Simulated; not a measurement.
# How the conductance of ZrN/AlN/HfN changes with thickness, part 6 of 7

How fast does the current through ZrN/AlN/HfN fall with each added layer? The lower electrode is ZrN rock salt(111), the upper one HfN rock salt(111); the barrier is AlN wurtzite(0001) (whole bilayers). In the first transport cell, after relaxation, the nearest pair of electrode and barrier is N–Al at 2.63 Å, at a slant, at the lower face and Hf–N at 2.12 Å, along the normal, at the upper one. All share a net of side 3.253 Å, which strains the lower electrode by +0.0 %, the upper one by +1.6 % and the barrier by +3.9 %, against typed lattice constants near PBE's. The first steps treat the bulk electrodes alone.

PBE DFT, plane waves, PAW files (the session's first sound run).

So far, transmission at the Fermi level (a spin, zone mean): step 5 (transmission over a wide range of energy) 1.8e-4; step 6 (conductance, atomic planes in the barrier 4, gap between the electrodes 7.01 Å) 0.0197; step 7 (conductance, 38 atoms) 1.9e-4. Also channels of the lower lead: step 5 1.38; step 7 1.37.

### Step 8. Conductance, atomic planes in the barrier 12, gap between the electrodes 16.8 Å

Level of this step: PBE DFT, plane waves, PAW files; ballistic transmission by layer matching between semi-infinite leads.

System of this step: ZrN/AlN/HfN. The cell holds 42 atoms: 21 N, 7 Zr, 6 Al and 8 Hf. Its edges and angles: a = 3.253 Å, b = 3.253 Å, c = 67.188 Å, α = 90.0°, β = 90.0°, γ = 120.0°. Regions: left electrode, 15 atoms (8 N and 7 Zr); barrier, 12 atoms (6 N and 6 Al); right electrode, 15 atoms (8 Hf and 7 N). Vacuum lies along c.

Barrier layers are added or taken out in the middle, and the relaxed faces stay.

Input file input.yaml:

```yaml
crystal:
  lattice:
    - [3.253, 0.0, 0.0]
    - [-1.6265, 2.8171806385, 0.0]
    - [0.0, 0.0, 67.1884876444]
  atoms:
    - { symbol: "N", position: [0.66666667, 0.33333333, 0.104184515] }
    - { symbol: Zr, position: [0.0, 0.0, 0.1239053642] }
    - { symbol: "N", position: [0.33333333, 0.66666667, 0.1436262134] }
    - { symbol: Zr, position: [0.66666667, 0.33333333, 0.1633470626] }
    - { symbol: "N", position: [0.0, 0.0, 0.1830679117] }
    - { symbol: Zr, position: [0.33333333, 0.66666667, 0.2027887609] }
    - { symbol: "N", position: [0.66666667, 0.33333333, 0.2225096101] }
    - { symbol: Zr, position: [0.0, 0.0, 0.2422304593] }
    - { symbol: "N", position: [0.33333333, 0.66666667, 0.2619513085] }
    - { symbol: Zr, position: [0.66666667, 0.33333333, 0.2816721577] }
    - { symbol: "N", position: [0.0, 0.0, 0.3013930068] }
    - { symbol: Zr, position: [0.33333333, 0.66666667, 0.321113856] }
    - { symbol: "N", position: [0.66666667, 0.33333333, 0.3408347052] }
    - { symbol: Zr, position: [0.0, 0.0, 0.3605555544] }
    - { symbol: "N", position: [0.33333333, 0.66666667, 0.3775933336] }
    - { symbol: "N", position: [0.66666667, 0.33333333, 0.4135985985] }
    - { symbol: Al, position: [0.0, 0.0, 0.4048905797] }
    - { symbol: "N", position: [0.0, 0.0, 0.450444662] }
    - { symbol: Al, position: [0.66666667, 0.33333333, 0.4418392029] }
    - { symbol: "N", position: [0.66666667, 0.33333333, 0.4872162718] }
    - { symbol: Al, position: [0.0, 0.0, 0.4786773656] }
    - { symbol: "N", position: [0.0, 0.0, 0.5233112526] }
    - { symbol: Al, position: [0.66666667, 0.33333333, 0.5147057935] }
    - { symbol: "N", position: [0.66666667, 0.33333333, 0.5600828624] }
    - { symbol: Al, position: [0.0, 0.0, 0.5515439562] }
    - { symbol: "N", position: [0.0, 0.0, 0.5961778431] }
    - { symbol: Al, position: [0.66666667, 0.33333333, 0.588323544] }
    - { symbol: Hf, position: [0.0, 0.0, 0.6276743467] }
    - { symbol: "N", position: [0.33333333, 0.66666667, 0.644304348] }
    - { symbol: Hf, position: [0.66666667, 0.33333333, 0.6636513585] }
    - { symbol: "N", position: [0.0, 0.0, 0.682998369] }
    - { symbol: Hf, position: [0.33333333, 0.66666667, 0.7023453796] }
    - { symbol: "N", position: [0.66666667, 0.33333333, 0.7216923901] }
    - { symbol: Hf, position: [0.0, 0.0, 0.7410394007] }
    - { symbol: "N", position: [0.33333333, 0.66666667, 0.7603864112] }
    - { symbol: Hf, position: [0.66666667, 0.33333333, 0.7797334217] }
    - { symbol: "N", position: [0.0, 0.0, 0.7990804323] }
    - { symbol: Hf, position: [0.33333333, 0.66666667, 0.8184274428] }
    - { symbol: "N", position: [0.66666667, 0.33333333, 0.8377744534] }
    - { symbol: Hf, position: [0.0, 0.0, 0.8571214639] }
    - { symbol: "N", position: [0.33333333, 0.66666667, 0.8764684744] }
    - { symbol: Hf, position: [0.66666667, 0.33333333, 0.895815485] }
kpoints:
  mp_grid: { grid: [12, 12, 1] }
scf:
  occupations: { method: fermi_dirac, width: 0.1 }
  max_iter: 150
hamiltonian:
  xc: pbe
output:
  transmission:
    kmesh: [30, 30]
    e_range: [-0.26, 0.27]
    de: 0.0375
    leads: [[6, 8], [34, 36]]
```

Started as:

```sh
$ dft run input.yaml --threads 4 --pin off --max-ram 12288MiB --backend cpu --events-out ev --progress --plain --runs-dir out
```

Numbers of over 12 decimals in the logs are rounded to 6 here.

What it wrote:

```text
[...]
Crystal: 42 atoms, lattice volume = 615.735 Å³
Basis set: ecut = 420 eV, 12273 PW (Γ)
Bands: 250, of which v1, the nominal top of the filled ones, is band 208 counted from 1 (207 counted from 0)
Symmetry: 6 space group operations
[...]
k-points: 19 of 144 (time reversal used)
[...]
channels       : 1.353333e0 a spin
[...]
slowest decay  : 0.0570 /Å at (0.3333, 0.3000)
[...]
filled         : 3.2 meV under the level at which it is neutral
    channels       : 1.366667e0 a spin
[...]
slowest decay  : 0.2599 /Å at (0.3333, 0.3333)
  junction   : crystal 0 to crystal 1, 16.12 to 49.93 Å
    transmission   : 1.317399e-5 a spin
[...]
resistance     : 8.9487e1 Ω µm² beyond half of each lead's own
[key lines of the parts left out:]
SCF converged after 14 iterations
Free energy (F): -166406.025194 eV
Fermi energy:    12.491449 eV
```

Run time: 5.2 min. Hardware: 4 threads of Arm Neoverse V2, shared host; peak memory 4.3 GiB.

One spin. The transmission, zone mean by energy, zero at the Fermi level:

| energy (eV) | transmission, zone mean |
| --- | --- |
| -0.260 | 8.5e-6 |
| -0.223 | 9.6e-6 |
| -0.185 | 8.5e-6 |
| -0.147 | 8.5e-6 |
| -0.110 | 9.4e-6 |
| -0.072 | 1.1e-5 |
| -0.035 | 1.2e-5 |
| 0.003 | 1.3e-5 |
| 0.040 | 1.5e-5 |
| 0.077 | 1.7e-5 |
| 0.115 | 1.9e-5 |
| 0.152 | 2.1e-5 |
| 0.190 | 2.4e-5 |
| 0.228 | 2.7e-5 |
| 0.265 | 3.0e-5 |

G = 1.1e10 S/m² (1/G = 89.5 Ω µm²), 0.070 times the step before of this kind. The largest error estimate is 48 %, from the leads' potential steps. In the worse lead the potential repeats within 55 meV, which the program flags as too much for a lead, so G carries that doubt.

### Step 9. Conductance on a fine mesh, atomic planes in the barrier 16, gap between the electrodes 21.7 Å

System of this step: ZrN/AlN/HfN. The cell holds 46 atoms: 23 N, 7 Zr, 8 Al and 8 Hf. Cell: a = 3.253 Å, b = 3.253 Å, c = 72.084 Å, α = 90.0°, β = 90.0°, γ = 120.0°. Regions: left electrode, 15 atoms (8 N and 7 Zr); barrier, 16 atoms (8 N and 8 Al); right electrode, 15 atoms (8 Hf and 7 N). Vacuum lies along c.

Barrier layers are added or taken out in the middle, and the relaxed faces stay.

Input file input.yaml:

```yaml
crystal:
  lattice:
    - [3.253, 0.0, 0.0]
    - [-1.6265, 2.8171806385, 0.0]
    - [0.0, 0.0, 72.0842836616]
  atoms:
    - { symbol: "N", position: [0.66666667, 0.33333333, 0.0971085463] }
    - { symbol: Zr, position: [0.0, 0.0, 0.1154900015] }
    - { symbol: "N", position: [0.33333333, 0.66666667, 0.1338714568] }
    - { symbol: Zr, position: [0.66666667, 0.33333333, 0.152252912] }
    - { symbol: "N", position: [0.0, 0.0, 0.1706343672] }
    - { symbol: Zr, position: [0.33333333, 0.66666667, 0.1890158224] }
    - { symbol: "N", position: [0.66666667, 0.33333333, 0.2073972776] }
    - { symbol: Zr, position: [0.0, 0.0, 0.2257787328] }
    - { symbol: "N", position: [0.33333333, 0.66666667, 0.244160188] }
    - { symbol: Zr, position: [0.66666667, 0.33333333, 0.2625416432] }
    - { symbol: "N", position: [0.0, 0.0, 0.2809230985] }
    - { symbol: Zr, position: [0.33333333, 0.66666667, 0.2993045537] }
    - { symbol: "N", position: [0.66666667, 0.33333333, 0.3176860089] }
    - { symbol: Zr, position: [0.0, 0.0, 0.3360674641] }
    - { symbol: "N", position: [0.33333333, 0.66666667, 0.3519480772] }
    - { symbol: "N", position: [0.66666667, 0.33333333, 0.3855079486] }
    - { symbol: Al, position: [0.0, 0.0, 0.3773913582] }
    - { symbol: "N", position: [0.0, 0.0, 0.4198515137] }
    - { symbol: Al, position: [0.66666667, 0.33333333, 0.4118305173] }
    - { symbol: "N", position: [0.66666667, 0.33333333, 0.4541256817] }
    - { symbol: Al, position: [0.0, 0.0, 0.4461667181] }
    - { symbol: "N", position: [0.0, 0.0, 0.4877691758] }
    - { symbol: Al, position: [0.66666667, 0.33333333, 0.4797481793] }
    - { symbol: "N", position: [0.66666667, 0.33333333, 0.5220433438] }
    - { symbol: Al, position: [0.0, 0.0, 0.5140843801] }
    - { symbol: "N", position: [0.0, 0.0, 0.5556868378] }
    - { symbol: Al, position: [0.66666667, 0.33333333, 0.5476658414] }
    - { symbol: "N", position: [0.66666667, 0.33333333, 0.5899610058] }
    - { symbol: Al, position: [0.0, 0.0, 0.5820020422] }
    - { symbol: "N", position: [0.0, 0.0, 0.6236044999] }
    - { symbol: Al, position: [0.66666667, 0.33333333, 0.6162836464] }
    - { symbol: Hf, position: [0.0, 0.0, 0.6529618346] }
    - { symbol: "N", position: [0.33333333, 0.66666667, 0.668462365] }
    - { symbol: Hf, position: [0.66666667, 0.33333333, 0.6864953719] }
    - { symbol: "N", position: [0.0, 0.0, 0.7045283787] }
    - { symbol: Hf, position: [0.33333333, 0.66666667, 0.7225613855] }
    - { symbol: "N", position: [0.66666667, 0.33333333, 0.7405943923] }
    - { symbol: Hf, position: [0.0, 0.0, 0.7586273991] }
    - { symbol: "N", position: [0.33333333, 0.66666667, 0.7766604059] }
    - { symbol: Hf, position: [0.66666667, 0.33333333, 0.7946934128] }
    - { symbol: "N", position: [0.0, 0.0, 0.8127264196] }
    - { symbol: Hf, position: [0.33333333, 0.66666667, 0.8307594264] }
    - { symbol: "N", position: [0.66666667, 0.33333333, 0.8487924332] }
    - { symbol: Hf, position: [0.0, 0.0, 0.86682544] }
    - { symbol: "N", position: [0.33333333, 0.66666667, 0.8848584468] }
    - { symbol: Hf, position: [0.66666667, 0.33333333, 0.9028914537] }
kpoints:
  mp_grid: { grid: [12, 12, 1] }
scf:
  occupations: { method: fermi_dirac, width: 0.1 }
  max_iter: 150
hamiltonian:
  xc: pbe
output:
  transmission:
    kmesh: [30, 30]
    e_range: [-0.26, 0.27]
    de: 0.0375
    leads: [[6, 8], [38, 40]]
```

What it wrote:

```text
[...]
Crystal: 46 atoms, lattice volume = 660.601 Å³
Basis set: ecut = 420 eV, 13165 PW (Γ)
Bands: 262, of which v1, the nominal top of the filled ones, is band 216 counted from 1 (215 counted from 0)
Symmetry: 6 space group operations
[...]
k-points: 19 of 144 (time reversal used)
[...]
crystal 1  : Hf1N1, at the sites [38, 40], period 2.5998 Å, over 18.20 Å; its Hamiltonian steps by up to 15.0 meV
[...]
filled         : 2.6 meV under the level at which it is neutral
    channels       : 1.366667e0 a spin
[...]
slowest decay  : 0.2597 /Å at (0.3333, 0.3333)
  junction   : crystal 0 to crystal 1, 16.12 to 54.55 Å
    transmission   : 2.833872e-7 a spin
[...]
resistance     : 4.1847e3 Ω µm² beyond half of each lead's own
[key lines of the parts left out:]
SCF converged after 15 iterations
Free energy (F): -168254.328185 eV
Fermi energy:    12.198603 eV
```

Wall time 6.6 min (4 threads); peak memory 4.8 GiB; 25 min of CPU time.

G = 2.4e8 S/m² (1/G = 4185 Ω µm²), 0.021 times the step before of this kind. The largest error estimate is 42 %, from the leads' potential steps. In the worse lead the potential repeats within 55 meV, which the program flags as too much for a lead, so G carries that doubt.

### Step 10. The series together

Times are for 4 threads of Arm Neoverse V2, shared host. The series side by side:

| no. | gap between the electrodes (Å) | junction conductance (S/m²) | resistance-area product beyond the leads (Ω um²) | time | memory (GiB) |
| --- | --- | --- | --- | --- | --- |
| 1 | 7.01 | 1.67e13 | 0.05911 | 3.9 min | 3.5 |
| 2 | 11.91 | 1.60e11 | 6.261 | 4.3 min | 3.9 |
| 3 | 16.8 | 1.12e10 | 89.49 | 5.2 min | 4.3 |
| 4 | 21.7 | 2.39e8 | 4185 | 6.6 min | 4.8 |

The runs together. The transmission, zone mean by energy, zero at the Fermi level:

| energy (eV) | 7.01 | 11.91 | 16.8 | 21.7 |
| --- | --- | --- | --- | --- |
| -0.260 | 0.0113 | 1.7e-4 | 8.5e-6 | 3.5e-7 |
| -0.223 | 0.0134 | 2.0e-4 | 9.6e-6 | 3.2e-7 |
| -0.185 | 0.0132 | 1.7e-4 | 8.5e-6 | 2.4e-7 |
| -0.147 | 0.0142 | 1.7e-4 | 8.5e-6 | 1.9e-7 |
| -0.110 | 0.0154 | 1.8e-4 | 9.4e-6 | 2.0e-7 |
| -0.072 | 0.0177 | 2.0e-4 | 1.1e-5 | 2.4e-7 |
| -0.035 | 0.0181 | 1.8e-4 | 1.2e-5 | 2.5e-7 |
| 0.003 | 0.0197 | 1.9e-4 | 1.3e-5 | 2.8e-7 |
| 0.040 | 0.0212 | 1.9e-4 | 1.5e-5 | 3.2e-7 |
| 0.077 | 0.0231 | 2.0e-4 | 1.7e-5 | 3.5e-7 |
| 0.115 | 0.0253 | 2.2e-4 | 1.9e-5 | 3.9e-7 |
| 0.152 | 0.0276 | 2.2e-4 | 2.1e-5 | 4.4e-7 |
| 0.190 | 0.0304 | 2.2e-4 | 2.4e-5 | 5.0e-7 |
| 0.228 | 0.0335 | 2.3e-4 | 2.7e-5 | 5.7e-7 |
| 0.265 | 0.0370 | 2.3e-4 | 3.0e-5 | 6.4e-7 |

### Step 11. Fit against thickness

This step: Fit of the logarithm of the conductance against the barrier's thickness, from PBE DFT, plane waves, PAW files.

No new run: the logarithm is fitted against the thickness.

This step gave:

* decay constant of the conductance: 0.74 Å⁻¹
* r.m.s. misfit of ln G: 0.41

From the end points alone, β = ln(1.67e+13 / 2.39e+08) / 14.69 Å = 11.15 / 14.69 Å = 0.76 Å⁻¹. One end point carries an error estimate of 42 %; a factor of 1.4 on it would move β by 0.02 Å⁻¹.

(Part 6 of 7 ends here.)

[Logs are printed without paths, hosts, clocks, repeated set-up lines and the standing remarks that a program may print on its own settings, such as how far it seeks lower states.]

[Hosts, paths, dates, database ids (printed as entryN), source tags and the programs' standing remarks are cut or masked in the printed files.]
